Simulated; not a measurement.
## WSSe/WSSe (multilayer of trigonal-prismatic sheets): the gap up the ladder of methods

Wanted: a ladder of band gaps for WSSe/WSSe (multilayer of trigonal-prismatic sheets), from density functionals to G0W0.

Program: an electronic-structure code. Level of theory: density functionals, hybrids and G0W0, plane waves, PAW. Results are calculated unless marked as measured.

**1. Set-up**

The cell holds 6 atoms: 2 W, 2 S and 2 Se. Cell: a = 3.186 Å, b = 3.186 Å, c = 42.100 Å, α = 90.0°, β = 90.0°, γ = 120.0°. Regions: layer 1 (WSSe), 3 atoms (1 W, 1 S and 1 Se); layer 2 (WSSe), 3 atoms (1 W, 1 S and 1 Se). Vacuum lies along c.

As a file:

```cif
data_structure
_symmetry_space_group_name_H-M 'P 1'
_symmetry_Int_Tables_number 1
_cell_length_a 3.1865
_cell_length_b 3.1865
_cell_length_c 42.1000
_cell_angle_alpha 90.000
_cell_angle_beta 90.000
_cell_angle_gamma 120.000
_cell_volume 370.19
loop_
_atom_site_label
_atom_site_type_symbol
_atom_site_fract_x
_atom_site_fract_y
_atom_site_fract_z
_atom_site_occupancy
W1 W 0.33333 0.66667 0.42798 1
S2 S 0.66667 0.33333 0.46431 1
Se3 Se 0.66667 0.33333 0.38765 1
W4 W 0.66667 0.33333 0.57609 1
S5 S 0.33333 0.66667 0.61235 1
Se6 Se 0.33333 0.66667 0.53569 1
```

The structure was relaxed with LDA. The runs that relaxed it are not among those shown. Spin-orbit coupling is left out unless a step names it. The Coulomb interaction is cut off across the vacuum.

The logs state that the PAW files were generated under PBE.

**2. LDA on the 9×9×1 mesh**

Levels along a band path and on the mesh show where this functional puts the band edges.

This step: DFT, LDA, plane waves, PAW; PAW set soft_1.

Contents of input.yaml:

```yaml
crystal:
  lattice:
    - [3.1864579694, 0.0, 0.0]
    - [-1.5932289847, 2.7595535496, 0.0]
    - [0.0, 0.0, 42.1]
  atoms:
    - { symbol: W, position: [0.3333333333, 0.6666666667, 0.4279792488] }
    - { symbol: S, position: [0.6666666667, 0.3333333333, 0.4643097238] }
    - { symbol: Se, position: [0.6666666667, 0.3333333333, 0.3876517876] }
    - { symbol: W, position: [0.6666666667, 0.3333333333, 0.576093483] }
    - { symbol: S, position: [0.3333333333, 0.6666666667, 0.6123482124] }
    - { symbol: Se, position: [0.3333333333, 0.6666666667, 0.535689296] }
  periodic: [true, true, false]
kpoints:
  mp_grid: { grid: [9, 9, 1] }
  band_path:
    path:
      - [0, 0, 0]
      - [0.5, 0, 0]
      - [0.3333333333333, 0.3333333333333, 0]
      - [0, 0, 0]
    npoints: 10
hamiltonian:
  xc: lda
  pseudopotentials: { kind: paw, paw: { folder: soft_1 }, xc_functional: pbe }
scf:
  occupations: { method: fermi_dirac, width: 0.02 }
  n_extra_bands: 6
output:
  eigenvalues: true
  forces: true
  stress: true
  write_density: true
  write_potential: true
  elf: true
  volumetric_format: npy
```

Run with:

```console
> dft run input.yaml --threads 3 --pin off --max-ram 92160MiB --backend cuda --events-out ev --progress --plain --runs-dir out --devices 1 --max-vram 13GiB
```

Numbers of over 12 decimals in the logs are rounded to 6 here.

Output:

```text
scf.n_extra_bands = 6 over 36 filled bands (N_el = 72.0): the run solves 42 bands
GPUs: using 1 of 1 available (devices: 1).
Engine: dft, x86_64-unknown-linux-gnu
Pseudopotentials: kind: paw
Pseudopotential: W, paw, valence charge 14, recommended cutoff 420 eV (normal), soft_1/W.paw
Pseudopotential: S, paw, valence charge 6, recommended cutoff 420 eV (normal), soft_1/S.paw
Pseudopotential: Se, paw, valence charge 16, recommended cutoff 420 eV (normal), soft_1/Se.paw
Functional definition: SPW92
  exchange = slater_x
  correlation = pw_c
device memory: the entry about to start is reckoned to put 6.1 GiB on a device that reports 48.9 GiB free (of which the cap on the GPU budget leaves the run 13.0 GiB)
GPU FFT provider: cuFFT
GPU libraries: cuBLAS 13.8.2, cuFFT 12.4.0, cuSOLVER 12.3.4
Crystal: 6 atoms, lattice volume = 370.194 Å³
Basis set: ecut = 420 eV, 7281 PW (Γ)
Bands: 42, of which v1, the nominal top of the filled ones, is band 36 counted from 1 (35 counted from 0)
Symmetry: 6 space group operations
Space group: P3m1 (ITA 156), of the structure as read, at distance tolerance 7.2e-5 Å
k-points: 12 of 81 (time reversal used)
Non-local potential: W, projectors of the file, l = 0: 3, l = 1: 2, l = 2: 2, l = 3: 1
Non-local potential: S, projectors of the file, l = 0: 2, l = 1: 2, l = 2: 1
Non-local potential: Se, projectors of the file, l = 0: 2, l = 1: 2, l = 2: 3, l = 3: 1
PAW form: soft (Blöchl's): semilocal exchange-correlation on the pseudo side does not see the compensation charge
PAW frozen core: W, regenerated for the run's functional, and the local potential with it (the file was generated under x = pbe(κ = 0.804, μ = 0.219515), c = pbe(β = 0.066725))
PAW frozen core: S, regenerated for the run's functional, and the local potential with it (the file was generated under x = pbe(κ = 0.804, μ = 0.219515), c = pbe(β = 0.066725))
PAW frozen core: Se, regenerated for the run's functional, and the local potential with it (the file was generated under x = pbe(κ = 0.804, μ = 0.219515), c = pbe(β = 0.066725))
PAW one-centre angular grid: W, 590 points (default); XC on 64 Gauss nodes
PAW one-centre angular grid: S, 110 points (default); XC on 64 Gauss nodes
PAW one-centre angular grid: Se, 590 points (default); XC on 64 Gauss nodes
Initial density: superposition of atomic densities (neutral atoms: chi_scale 0, normalization atom)
Initial wavefunctions: pseudopotential atomic-orbital guess
GPU buffer pool allocated for 165888 grid points (all kernels)
GPU transforms: local potential and band sums: pruned to the plane-wave sphere, on 24×24×288
Functional: x = slater, c = lda
SCF iter   1: F=—  HF=-32772.269064 eV  |F-HF|=—  |Δ(HF+E_count)|=         —  Δρ=2.13e-2  dr2=3.02e0  ethr=3.10e-3  ⟨swp⟩=14.7  Hψ=3297  notcnv=0
preconditioner: auto → Resta (q_TF=auto, 2.077 Å⁻¹)  ε∞=2.9  [insulator: Δε(μ)=1.346 eV  Ē_g=8.505 eV  σ=0.020 eV  W_gap=1.00  n_scr=26 (ndim 8)  ℏωp=11.6 eV  f_vac=0.687  D(μ)=0.00/eV (n_scr^D=0)  ε∞_Penn≈2.9  vacuum switching on, ρ_ref=5.2e-3 e/Å³]
SCF iter   2: F=—  HF=-32771.596316 eV  |F-HF|=—  |Δ(HF+E_count)|=   6.73e-1  Δρ=1.10e-2  dr2=1.40e0  ethr=3.10e-3  ⟨swp⟩=4.1  Hψ=993  notcnv=0  defer=20
SCF iter   3: F=—  HF=-32771.562134 eV  |F-HF|=—  |Δ(HF+E_count)|=   3.42e-2  Δρ=7.05e-3  dr2=1.84e0  ethr=1.95e-3  ⟨swp⟩=4.2  Hψ=965  notcnv=0  defer=16
SCF iter   4: F=—  HF=-32771.394734 eV  |F-HF|=—  |Δ(HF+E_count)|=   1.67e-1  Δρ=2.24e-3  dr2=1.35e-2  ethr=1.95e-3  ⟨swp⟩=3.4  Hψ=842  notcnv=0  defer=17
SCF iter   5: F=—  HF=-32771.403425 eV  |F-HF|=—  |Δ(HF+E_count)|=   8.69e-3  Δρ=1.41e-3  dr2=2.29e-2  ethr=1.88e-5  ⟨swp⟩=4.4  Hψ=1363  notcnv=0  defer=17
SCF iter   6: F=—  HF=-32771.400468 eV  |F-HF|=—  |Δ(HF+E_count)|=   2.96e-3  Δρ=4.97e-4  dr2=3.06e-3  ethr=1.88e-5  ⟨swp⟩=3.9  Hψ=899  notcnv=0  defer=17
SCF iter   7: F=—  HF=-32771.400185 eV  |F-HF|=—  |Δ(HF+E_count)|=   2.83e-4  Δρ=2.31e-4  dr2=1.16e-3  ethr=4.24e-6  ⟨swp⟩=3.8  Hψ=1093  notcnv=0  defer=17
SCF iter   8: F=—  HF=-32771.399991 eV  |F-HF|=—  |Δ(HF+E_count)|=   1.93e-4  Δρ=9.98e-5  dr2=1.37e-4  ethr=1.60e-6  ⟨swp⟩=2.8  Hψ=822  notcnv=0  defer=17
SCF iter   9: F=—  HF=-32771.399828 eV  |F-HF|=—  |Δ(HF+E_count)|=   1.64e-4  Δρ=4.20e-5  dr2=8.57e-6  ethr=1.90e-7  ⟨swp⟩=3.2  Hψ=887  notcnv=0  defer=17
SCF iter  10: F=—  HF=-32771.400274 eV  |F-HF|=—  |Δ(HF+E_count)|=   4.46e-4  Δρ=9.34e-6  dr2=6.87e-7  ethr=1.19e-8  ⟨swp⟩=3.2  Hψ=1103  notcnv=0  defer=17
SCF iter  11: F=—  HF=-32771.400274 eV  |F-HF|=—  |Δ(HF+E_count)|=   5.54e-7  Δρ=3.39e-6  dr2=8.81e-8  ethr=1.39e-10  ⟨swp⟩=28.0  Hψ=6916  notcnv=0
SCF iter  12: F=-32771.400274 eV  HF=-32771.400274 eV  |F-HF|=2.69e-8  |Δ(HF+E_count)|=   6.74e-9  Δρ=1.77e-6  dr2=4.45e-8  ethr=1.22e-10  ⟨swp⟩=14.3  Hψ=5146  notcnv=0
SCF 1 converged in 12 iterations: F = -32771.400274 eV  dr2 = 4.45e-8
[...]
device memory: the entry about to start is reckoned to put 4.0 GiB on a device that reports 48.7 GiB free (of which the cap on the GPU budget leaves the run 13.0 GiB)
NSCF: frozen V_eff on 31 k-points
WARN: The output density's exchange-correlation potential varies sharply where the density is thin. Do not read a vacuum level from v_tot or v_xc, or from such a field of the output density. On a cell that repeats whose density bears no net charge and no dipole along the vacuum's axis use v_es (v_loc + v_h of the components); under efield.dipole_correction with no amplitude use v_es + v_field, which holds any externa [...]
SCF converged after 12 iterations
Free energy (F): -32771.400274 eV
Harris-Foulkes:  -32771.400274 eV  (|F-HF|=2.69e-8)
Internal energy: -32771.400274 eV  (E = F + TS)
E sigma→0 (E₀):  -32771.400274 eV
Fermi energy:    -4.712074 eV
--- Per-component energies (eV) ---
  E_band       = -2306.322509
  E_kinetic    = 1286.587651
  E_local      = -362372.662148  (includes V_loc(G=0)·N_el)
  E_nonlocal   = -668.185616
  E_hartree    = 180502.958541
  E_xc         = -880.981343
  E_vxc        = -814.388784  (∫ρ·V_xc dr)
  E_paw        = -21894.373613  (= ΣΔE_a)
  E_vpaw       = -743.544719  (= ΣTr[D̂ρ^β])
  E_aug_tail   = -0.000420  (compensation charges beyond the density's cutoff)
  E_ewald      = 171249.949060
  E_core_change = 5.307614  (= ΣΔE_core)
  E_smearing   = -0.000000  (= −TS)
  E_closure    = -0.000000  (closes the sum)
  Σ components = -32771.400274   (vs F -32771.400274, Δ=0.00e0)
--- Forces (eV/Å), atoms counted from 1 ---
  atom   1  W      0.00000000     0.00000000    -0.00066138
  atom   2  S      0.00000000    -0.00000000     0.00089555
  atom   3  Se    -0.00000000    -0.00000000    -0.00005043
  atom   4  W     -0.00000000    -0.00000000    -0.00071425
  atom   5  S     -0.00000000    -0.00000000     0.00072574
  atom   6  Se     0.00000000     0.00000000    -0.00030803
  max |Σ_I F_I| component: 1.13e-4 eV/Å
--- 2D stress c σ (N/m, compression-positive) ---
       -0.005790       0.000000       0.000000
        0.000000      -0.005790       0.000000
        0.000000       0.000000       0.000000
  P = ½ c Tr σ = -0.0058 N/m
--- Band table (eV; the first three rows and the last of 12) ---
  k-point 0: bands = [... 32 lower, -6.5852, -6.5852, -5.9527, -5.2509, -2.9028, -2.9028, -2.5997, -2.5997, ... 2 higher]
  k-point 1: bands = [... 32 lower, -6.8500, -6.6955, -5.9605, -5.4788, -3.2869, -3.0351, -2.8986, -2.5864, ... 2 higher]
  k-point 2: bands = [... 32 lower, -7.0094, -6.9799, -6.5744, -6.0574, -3.8940, -3.2732, -3.2398, -2.6699, ... 2 higher]
  k-point 11: bands = [... 32 lower, -8.2185, -7.7004, -5.9971, -5.3879, -4.1004, -3.4914, -3.0777, -2.1641, ... 2 higher]
```

Run time: 7.5 s. Hardware: 1 × NVIDIA H100 80GB HBM3 (shared by 6 runs) with 3 threads of AMD EPYC 7R13 (Zen 3), shared host; peak memory 1.1 GiB.

Numbers from this step:

* filled bands: 36
* gap: 1.039 eV
* valence top at: Γ
* conduction bottom at: k = (0.167, 0.167, 0.000)
* least direct gap: 1.287 eV
* cell height: 42.1 Å
* thickness between outer atoms: 9.460 Å
* ionisation potential (top face): 5.906 eV
* electron affinity (top face): 4.867 eV

Over mesh and path the gap is 1.039 eV, from k = Γ to k = (0.167, 0.167, 0.000). The least direct gap found is 1.287 eV, at k = (0.333, 0.333, 0.000). On the 9×9×1 mesh alone the same run gives 1.128 eV, so that mesh misses an edge of LDA: 1.128 − 1.039 = +0.089 eV. The program's warnings for this run: xc potential rough in thin density.

**3. LDA+SOC on the 9×9×1 mesh**

This run has two-component orbitals with spin-orbit coupling.

This step: DFT, LDA with spin-orbit coupling, plane waves, PAW; PAW set soft_1.

input.yaml: that of step 2 with these lines changed.

```diff
@@ -17,13 +17,16 @@
     path:
-      - [0, 0, 0]
-      - [0.5, 0, 0]
-      - [0.3333333333333, 0.3333333333333, 0]
-      - [0, 0, 0]
-    npoints: 10
+      - [0.0, 0.0, 0.0]
+      - [0.5, 0.0, 0.0]
+      - [0.3333333333, 0.3333333333, 0.0]
+      - [0.1666666667, 0.1666666667, 0.0]
+    npoints: 1
 hamiltonian:
   xc: lda
-  pseudopotentials: { kind: paw, paw: { folder: soft_1 }, xc_functional: pbe }
+  pseudopotentials: { kind: paw_fr, paw: { folder: soft_1 }, xc_functional: pbe }
 scf:
   occupations: { method: fermi_dirac, width: 0.02 }
-  n_extra_bands: 6
+  n_extra_bands: 12
+magnetization:
+  noncollinear: true
+  spin_orbit: true
 output:
@@ -32,5 +35 @@
   stress: true
-  write_density: true
-  write_potential: true
-  elf: true
-  volumetric_format: npy
```

Output:

```text
[...]
GPUs: using 1 of 1 available (devices: 1).
[...]
non-collinear run that drives no moment, with spin-orbit: no starting moment large enough to seed its density (crystal.atoms[].spin), no starting occupations that ask for one, no magnetisation constraint and no magnetic field, so the semilocal B_xc is pinned to zero
[...]
GPU FFT provider: cuFFT
GPU libraries: cuBLAS 13.8.2, cuFFT 12.4.0, cuSOLVER 12.3.4
Crystal: 6 atoms, lattice volume = 370.194 Å³
Basis set: ecut = 420 eV, 7281 PW (Γ)
Bands: 84, of which v1, the nominal top of the filled ones, is band 72 counted from 1 (71 counted from 0)
Symmetry: 6 space group operations + 6 with time reversal
[...]
k-points: 12 of 81 (time reversal used)
Projection manifold: j_resolved (fully-relativistic pseudo-atomic orbitals)
[...]
atom   4  W     -0.00000000    -0.00000000     0.00756495
  atom   5  S      0.00000000     0.00000000     0.00264807
  atom   6  Se     0.00000000     0.00000000    -0.01177487
  max |Σ_I F_I| component: 1.63e-5 eV/Å
--- 2D stress c σ (N/m, compression-positive) ---
       -0.042933       0.000000       0.000000
       -0.000000      -0.042933       0.000000
        0.000000       0.000000       0.000000
  P = ½ c Tr σ = -0.0429 N/m
--- Band table (eV; the first three rows and the last of 12) ---
  k-point 0: bands = [... 68 lower, -5.9205, -5.9205, -5.2036, -5.2036, -2.9825, -2.9825, -2.8795, -2.8795, ... 8 higher]
  k-point 1: bands = [... 68 lower, -5.9721, -5.9251, -5.4521, -5.4273, -3.3474, -3.2871, -3.0838, -2.9835, ... 8 higher]
  k-point 2: bands = [... 68 lower, -6.5565, -6.5354, -6.0457, -6.0103, -3.9827, -3.8140, -3.3011, -3.2993, ... 8 higher]
  k-point 11: bands = [... 68 lower, -6.1973, -5.7857, -5.5725, -5.1669, -4.1459, -4.1030, -3.5428, -3.4938, ... 8 higher]
  ° read free of the cell's end (the report's vacuum.weakly_bound_levels)
[key lines of the parts left out:]
SCF converged after 12 iterations
Magnetization: |M| = 0.0000 μB,  M = (+0.0000, +0.0000, +0.0000) μB
Free energy (F): -32818.996867 eV
Fermi energy:    -4.707507 eV
```

The job ended after 10 s (1 × NVIDIA H100 80GB HBM3 (shared by 6 runs) with 3 threads; peak memory 1.1 GiB; 13 s of CPU time).

Numbers from this step:

```yaml
gap: 0.8696 eV
valence_top_at: K
conduction_bottom_at: k = (0.167, 0.167, 0.000)
least_direct_gap: 1.021 eV
cell_height: 42.1 Å
thickness_between_outer_atoms: 9.460 Å
ionisation_potential_top_face: 5.824 eV
electron_affinity_top_face: 4.954 eV
```

Over mesh and listed points the gap is 0.870 eV, from k = (0.333, 0.333, 0.000) to k = (0.167, 0.167, 0.000). The least direct gap found is 1.021 eV, at k = (0.333, 0.333, 0.000). On the 9×9×1 mesh alone the same run gives 0.952 eV, so that mesh misses an edge of LDA+SOC: 0.952 − 0.870 = +0.082 eV. LDA+SOC against LDA: 0.870 − 1.039 = −0.169 eV. Mesh, set of files and cutoff are the same, but the valence top lies at another k point, so this need not be the shift of one pair of states. The spin-orbit run sees mesh and listed points alone, so its gap is an upper bound: the coupling can move an edge off these points, the more so as this crystal has no centre of inversion, and the change over the zone, its sign included where it is small, is not known.

[end of part 1 of 2]

[Paths, hosts, dates, memory and timing lines, banners, echoed tables and standing remarks are left out of the program output.]

[Logs are printed without paths, hosts, clocks, repeated set-up lines and the standing remarks that a program may print on its own settings, such as how far it seeks lower states.]

[Runs of the session that timed out or met a known fault of the program may be left out.]

[Cells called generated may have been cut or substituted from an entry of the Crystallography Open Database or the Materials Project.]

[Hosts, paths, dates, database ids (printed as entryN), source tags and the programs' standing remarks are cut or masked in the printed files.]
